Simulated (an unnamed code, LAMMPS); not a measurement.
# Ionic liquid ethylpyridinium dicyanamide with Li salt at 400 K (98 atoms): cheaper and dearer calculations compared, part 4 of 4

One fixed geometry of ionic liquid ethylpyridinium dicyanamide with Li salt at 400 K (98 atoms) is solved on a ladder of settings. A setting counts as converged where the r.m.s. difference of forces stays under 1 % of the r.m.s. force.

unnamed code; Kohn-Sham DFT, PBE+D4, PAW (set soft_2), plane waves.

The cell: 38 C, 19 N, 40 H and 1 Li. The network of contacts between molecules at the start is that of the classical potential that made the cell. The density was typed from a rule of thumb and may lie off the real one at this temperature. Sampling is at Γ alone, for a cell whose shortest periodic width is 11 Å.

So far. Step 10 (Support functions high): Forces differ from the reference by 5.8 meV/Å r.m.s., 0.35 % of their size, within a tolerance of 1 %; the energy by -3.7 meV/atom and the pressure by -0.031 GPa. It took 3.4 min and 20 cycles; the reference's time can't be set against it, since the two runs asked for unlike analyses.

## 12. Another try, on a changed input

The input is spoilt on purpose; the run shows how that looks.

This step: Kohn-Sham DFT, HSE06+D4, PAW (set soft_2), localised support functions (low) (unnamed code).

File input.yaml:

```yaml
crystal:
  lattice:
    - [10.51987, 0.0, 0.0]
    - [0.0, 10.51987, 0.0]
    - [0.0, 0.0, 10.51987]
  atoms:
    [... the 98 atom lines of step 3 ...]
kpoints:
  mp_grid: { grid: [2, 1, 1] }
hamiltonian:
  xc: hse06
  dispersion: d4
scf:
  occupations: { method: fixed }
  eigensolver: { kind: { support_functions: { accuracy: low } } }
  max_iter: 75
output:
  forces: true
```

On the command line:

```bash
$ dft run input.yaml --threads 4 --pin off --max-ram 8192MiB --backend cpu --events-out ev --progress --plain --runs-dir out
```

Numbers of over 12 decimals in the logs are rounded to 6 here.

The program printed:

```text
Error: scf.eigensolver.kind.support_functions with hamiltonian.xc: <hybrid> without kpoints.mp_grid.grid: [1, 1, 1] (or any other sampling of one point, a kspacing among them) — on support functions exact exchange is summed at the zone centre alone; use one point without a shift, or scf.eigensolver.kind: auto
```

Wall time 0.03 s (4 threads of Intel Xeon Platinum 8488C (Sapphire Rapids), shared host); peak memory 0.045 GiB.

The run ended with an error.

The program's message: “Error: scf.eigensolver.kind.support_functions with hamiltonian.xc: <hybrid> without kpoints.mp_grid.grid: [1, 1, 1] (or any other sampling of one point, a kspacing among them) — on support functions e …”

The fault in the input: a hybrid on a k-mesh with support functions (hamiltonian.xc = "hse06", kpoints.mp_grid.grid = [2, 1, 1] and support_functions.accuracy = "low"). The fix is to run the hybrid at Γ alone.

## 13. What each setting buys

Differences are against the plane-wave reference (Kohn-Sham DFT, PBE+D4, PAW (set soft_2), plane waves), whose r.m.s. force component is 1.67 eV/Å. Energies are set beside the reference only for runs with its functional, potentials and electron count. The program adds a Pulay correction for the finite basis to its stress, so pressure follows the cutoff otherwise than in a code without one. Times are for 4 threads of Intel Xeon Platinum 8488C (Sapphire Rapids), shared host. The reference's time includes grids, which some other runs skip.

```csv
run,"Δ force, r.m.s. (meV/Å)",share of r.m.s. force (%),Δ energy (meV/atom),Δ pressure (GPa),Δ gap (eV),cycles,time,host memory (GiB)
reference,-,-,-,-,-,11,6.5 s,1.2
rPW86 exchange with PBE correlation+rVV10,88.4,5.28,-,0.385,0.0027,12,15 s,1.6
cutoff 300 eV,72.4,4.32,124,0.752,0.0017,12,5 s,0.89
"charge +1 (smearing 0.025 eV, spin polarised)",49.1,2.93,-,-,-,38,23 s,1.9
functional BLYP+D4,163,9.76,-,-0.192,0.0098,12,7.1 s,1.3
cutoff 200 eV,698,41.7,1360,2.37,0.0567,12,3.8 s,0.64
functional HSE06+D4,394,23.5,-,-2.70,1.30,23,84 s,2.6
support functions high,5.84,0.349,-3.73,-0.0309,-4.0e-4,20,3.4 min,5.1
support functions low,6.00,0.359,-3.72,-0.0294,-0.0017,13,64 s,1.9
```

## 14. The reference in detail

With the settings judged, the reference run is read for its physics.

Neighbours are counted within 1.34 Å (H-C), 1.85 Å (C-C), 1.62 Å (C-N), 2.58 Å (C-Li), 2.48 Å (N-Li).

Length of the force by element and coordination:

```csv
element,coordination,atoms,mean length of the force (eV/Å),spread,least,most
C,all,38,3.17,2.11,0.611,8.23
C,2,9,5.81,2.23,1.48,8.23
C,3,21,2.44,1.27,0.611,5.60
C,4,8,2.12,0.971,0.983,3.72
H,all,40,1.28,0.686,0.256,3.23
Li,all,1,0.722,0,0.722,0.722
N,all,19,2.79,1.45,0.754,4.8
N,1,7,2.06,1.30,0.754,4.10
N,2,7,3.59,1.40,1.02,4.8
N,3,5,2.68,1.12,1.53,4.66
```

Löwdin charges by element and coordination (they lack the spilled electrons, 0.040 e an atom on average):

```csv
element,coordination,atoms,mean charge (e),spread,least,most
C,all,38,-0.0215,0.210,-0.473,0.286
C,2,9,0.256,0.0165,0.223,0.286
C,3,21,-0.0279,0.0699,-0.114,0.181
C,4,8,-0.316,0.149,-0.473,-0.157
H,all,40,0.227,0.0174,0.185,0.26
Li,all,1,0.735,0,0.735,0.735
N,all,19,-0.266,0.198,-0.444,0.118
N,1,7,-0.336,0.0242,-0.383,-0.302
N,2,7,-0.385,0.0442,-0.444,-0.324
N,3,5,-4.0e-4,0.219,-0.438,0.118
```

States in the cell by windows of 1 eV, zero at the Fermi level; the larger projections on atomic orbitals stand beside the total:

```csv
from (eV),to (eV),total,C p,N p,H s,N s
-10,-9,6.0,3.2,0.4,1.5,0.1
-9,-8,23.1,11.4,6.1,1.9,0.4
-8,-7,14.7,7.5,2.5,3.1,0.1
-7,-6,18.4,11.5,1.9,4.1,0.1
-6,-5,19.4,11.5,3.1,3.3,0.8
-5,-4,38.3,21.4,8.8,5.9,1.3
-4,-3,38.8,14.5,15.9,3.2,4.2
-3,-2,24.1,13.6,9.2,0.4,0.7
-2,-1,9.1,1.1,6.6,0.0,1.1
-1,0,9.6,0.1,9.3,0.0,0.0
0,1,0.4,0.0,0.4,0.0,0.0
1,2,7.5,5.4,1.7,0.1,0.0
2,3,8.5,7.8,0.2,0.1,0.0
3,4,2.0,0.2,0.2,0.5,0.1
4,5,16.8,5.2,4.8,1.4,0.7
```

The curve was stored every 0.100 eV, coarse against its broadening of 0.08 eV, so these counts are rough.

With fixed occupations the program's Fermi level is the highest filled level; weight inside the gap is the broadening of levels at its edges.

Between -26 and -10 eV lie 86 more states.

The levels nearest the highest filled one (over half full), pooled over k-points and spins:

```csv
level less the highest filled one (eV),occupation
-1.57,2
-0.538,2
-0.336,2
-0.282,2
-0.167,2
0,2
1.57,0
1.71,0
1.86,0
2.01,0
2.43,0
2.58,0
```

Electrostatic potential energy in the bc plane at fractional x = 0.002, with atoms of H and C and N within 0.2 Å of it. With pseudopotentials it is smooth inside the atoms' cores, unlike the true potential.

Ten even steps from '0' (-55 eV) to '9' (7 eV), each cell a mean:
```
999999998755788889999999889999
899999998788999999998776577678
389999999999999999997256565244
689999999999999999999788776466
999999999999999999999999988889
999999998888878767999999998889
899999983246212201799999998778
799999961025101201799999997324
799999874468646767999999997203
899998623689999999999999988667
999998300589999999999999986688
999985213799999999999999987679
999971017999999999999999997238
999983138999999988899999998679
999999889999999741378999999999
999999999999998610166899999999
999999999998887642578899999999
999999999975563016899999999999
999999999874351006899999999999
999999987456776445789999999999
999999884016888621589999999999
999999986336888743689999999999
999999998622577778899999999999
999999998500476689999999999999
```
Columns run along b (10.5 Å; values clipped at the 3rd and 97th percentile), rows up along c (10.5 Å). Atoms in or near the plane, at fractional coordinates: H at (0.71, 0.89), H at (0.00, 0.88), H at (0.92, 0.46), C at (0.58, 0.35), N at (0.51, 0.23), N at (0.55, 0.70), C at (0.44, 0.69), N at (0.30, 0.69), C at (0.25, 0.55), N at (0.21, 0.46).

Valence density in the bc plane at fractional x = 0.002, with atoms of H and C and N within 0.2 Å of it. It is the smooth field of the valence electrons, not physical close to the nuclei.

Ten even steps from '_' (0.0 e/Å³) to '@' (3.7 e/Å³), each cell a mean:
```
________________..::--::........________________....________
..________________....____________________..::::::::::::....
--______________________________________..--------==========
::________________________________________........::::::----
____________________________________________________......__
________________......__....::::--::..______________....____
______________::**##==----==**##%%##--______________........
::____________--##%%++======**%%%%##--______________..::====
::____________::====::::::::------::..______________..--====
____________..--==::..______________________________::--::..
__________..==++==::______________________________..::::..__
________..==##%%==..______________________________..::--::__
________::##@@%%--..________________________________::==--__
________::**%%++..______________......________________....__
__________..::..______________..--==--::..__________________
______________________________::======--::..________________
________________________......--====::::..__________________
____________________..::::--**%%##--..______________________
__________________..::----==##@@%%--________________________
______________....------::..--++++--..______________________
____________....--====::..__..::----::..____________________
______________..::==++--..__..::--::::..____________________
________________..--++==--::::::::..________________________
________________..--====--::::::..__________________________
```
Columns run along b (10.5 Å), rows up along c (10.5 Å). Atoms in or near the plane, at fractional coordinates: H at (0.71, 0.89), H at (0.00, 0.88), H at (0.92, 0.46), C at (0.58, 0.35), N at (0.51, 0.23), N at (0.55, 0.70), C at (0.44, 0.69), N at (0.30, 0.69), C at (0.25, 0.55), N at (0.21, 0.46).

Mean Löwdin charges: C -0.02, H +0.23, Li +0.73, N -0.27 e (they miss 1.4 % of the electrons, so they add up to more than the cell's charge). The largest share in the top eV of filled states is N p (98 % of the projected weight), and in the lowest eV of empty states C p (80 % of the projected weight).

## 15. Structure statistics

These statistics describe the geometry on which the runs were made.

Density 1.10 g/cm³, 11.88 Å³ an atom.

Pair distribution functions g(r), in bins of 0.2 Å:

```csv
r (Å),total,H-H,H-C,H-N,H-Li,C-C,C-N
1.00,2.65,0.00,8.35,0.00,0.00,0.00,0.00
1.20,1.41,0.00,2.15,0.00,0.00,0.00,4.82
1.40,1.88,0.00,0.00,0.00,0.00,5.71,6.76
1.60,0.34,1.04,0.00,0.00,0.00,0.81,0.28
1.80,0.34,2.03,0.00,0.00,0.00,0.00,0.00
2.00,0.60,0.15,0.93,1.47,0.00,0.00,0.00
2.20,1.20,1.06,2.52,0.80,0.00,0.13,0.12
2.40,1.13,2.01,0.20,0.52,0.00,3.16,1.13
2.60,0.92,1.57,0.80,1.16,0.00,0.27,0.19
2.80,0.58,0.45,0.50,1.32,1.50,0.42,0.26
3.00,0.67,0.90,0.81,1.29,0.00,0.21,0.14
3.20,0.87,0.63,1.18,1.37,0.00,0.31,0.50
3.40,1.23,0.84,1.54,1.28,0.00,0.55,1.82
3.60,1.02,1.17,0.75,0.89,0.88,1.38,1.29
3.80,1.18,1.01,1.34,1.56,0.00,1.02,1.06
4.00,0.91,0.69,1.02,0.91,0.00,0.99,0.88
4.20,1.18,1.11,1.10,0.72,1.98,1.64,1.39
4.40,1.04,0.84,0.99,0.98,3.65,1.09,1.10
4.60,0.97,0.91,0.95,0.97,0.53,0.88,1.00
4.80,0.98,0.88,0.98,1.04,0.00,1.09,1.21
5.00,0.98,1.02,0.90,0.93,0.90,1.23,0.95
5.20,1.00,1.13,0.90,1.01,2.59,0.81,1.14
```

Bonds by pair of elements; cutoffs follow the first minimum of g(r), held within bounds set by covalent radii, and pairs that aren't listed don't count as bonded:

```csv
pair A-B,cutoff (Å),bonds,mean length (Å),spread (Å),shortest (Å),B about A,A about B
H-C,1.34,40,1.08,0.034,1.02,1,1.05
C-C,1.85,20,1.41,0.065,1.33,1.05,1.05
C-N,1.62,32,1.34,0.13,1.14,0.842,1.68
C-Li,2.58,1,2.21,0,2.21,0.026,1
N-Li,2.48,4,2.12,0.104,2.04,0.211,4
```

How many atoms have how many bonded neighbours:

```csv
element,mean,1,2,3,4,5
C,2.97,0,9,21,8,0
H,1,40,0,0,0,0
Li,5,0,0,0,0,1
N,1.90,7,7,5,0,0
```

Bond angles (no mean is given where the spread exceeds 20°):

```csv
angle,count,mean (°),spread (°)
C-C-H,52,117,6.3
C-N-C,17,116,6.4
H-C-N,16,113,6.3
H-C-H,16,109,4.5
C-C-N,12,116,5.7
```

Bond length by coordination (bonds to H left out):

```csv
element,coordination,atoms,mean bond length (Å)
C,2,9,1.31
C,3,21,1.39
C,4,8,1.5
N,1,7,1.16
N,2,7,1.52
N,3,5,1.46
```

Rings of the network by King's shortest-path rule, up to 12 atoms, one path for each pair of neighbours; H, halogens, alkali and alkaline-earth atoms are left out, and the last column divides by all other atoms, bonded or not:

```csv
ring size (atoms),rings,per network atom
6,4,0.07
```

By these cutoffs 55 % of C atoms have 3, all H atoms have 1, all Li atoms have 5 and 37 % of N atoms have 1 and as many 2 bonded neighbours. The C-C-H angle averages 117° with a spread of 6°. All rings counted have 6 atoms.

A closer look about C89, which bears the longest force: 11 atoms, nearest first, numbered in the order of the input, with positions taken from that point.

```csv
atom,x,y,z,distance (Å),bonds,Löwdin charge (e),Fx,Fy,Fz (eV/Å)
C89,0.00,0.00,0.00,0.00,2,0.29,-7.33,-2.30,2.95
N88,0.83,0.31,-0.72,1.14,2,-0.36,3.54,1.46,-1.84
N90,-1.27,-0.32,0.58,1.44,2,-0.41,2.59,-2.98,-2.22
C91,-1.61,-1.67,0.15,2.32,2,0.25,0.50,2.97,1.22
Li98,1.05,2.22,-1.41,2.83,5,0.73,-0.72,0.02,-0.07
H31,1.40,-2.61,0.13,2.96,1,0.23,-0.51,-0.06,1.33
H71,2.17,0.54,2.23,3.16,1,0.23,-0.01,1.22,0.35
H30,2.81,-1.71,-0.46,3.33,1,0.22,0.08,0.83,0.10
N92,-2.05,-2.74,-0.09,3.42,1,-0.33,0.55,0.78,0.03
H70,3.12,1.44,0.25,3.44,1,0.24,0.23,-0.49,-0.98
C20,2.28,-2.65,-0.46,3.52,4,-0.16,0.72,-0.25,-0.62
```

The column of bonds counts only the pairs H-C within 1.34 Å, C-C within 1.85 Å, C-N within 1.62 Å, C-Li within 2.58 Å, N-Li within 2.48 Å; other neighbours, such as metal atoms beside each other in a compound, aren't counted, and periodic images can show an atom twice.

## 16. Outcome

| Quantity | Value |
| --- | --- |
| free energy per atom | -180.2488 eV/atom |
| pressure | 0.5613 GPa |
| r.m.s. force component | 1.673 eV/Å |
| gap (highest filled to lowest empty level) | 1.566 eV |
| wall time of the 9 DFT runs | 6.9 min |

No finished run tests a higher cutoff or a denser k-mesh on its own, so convergence there is open. Of the numerical variants, support functions high (0.35 %) and support functions low (0.36 %) stay within 1 % of the reference; cutoff 300 eV (4.3 %) and cutoff 200 eV (42 %) lie over 1 %. Among the changes of functional, dispersion, potentials or spin set against this reference, functional HSE06+D4 moves the forces most, by 394 meV/Å r.m.s. (24 %). At 98 atoms the fastest of the runs at a preset level, support functions low, takes roughly 9.8 times the time of plane waves (whose run also made extra analyses, so the like-for-like ratio is larger), in 13 SCF cycles against 11. Differences between support functions and plane waves include what basis error the plane-wave run still has. The gap changes by +1.30 eV with HSE06 (besides, the parameters of the dispersion term change with the functional).

In the run with charge +1 (smearing 0.025 eV, spin polarised): the cell holds a total moment of 0.998 μB. In the reference run: between filled and empty levels lie 1.57 eV (at Γ alone); a semilocal functional tends to put such gaps too low. In a disordered cell it changes from sample to sample and from frame to frame. By these cutoffs 55 % of C atoms have 3, all H atoms have 1, all Li atoms have 5 and 37 % of N atoms have 1 and as many 2 bonded neighbours.

**Limits.** In the spin-polarised runs the search for a state of lower energy was switched off. The force components of 1.7 eV/Å r.m.s. reflect the temperature of the frame as well as the gap between the generating potential and DFT, above all in bond lengths inside molecules. The pressure of a single frame lacks the kinetic term. Charged cells carry a uniform neutralising background, with no correction for images.

[Logs are printed without paths, hosts, clocks, repeated set-up lines and the standing remarks that a program may print on its own settings, such as how far it seeks lower states.]

[Hosts, paths, dates, database ids (printed as entryN), source tags and the programs' standing remarks are cut or masked in the printed files.]
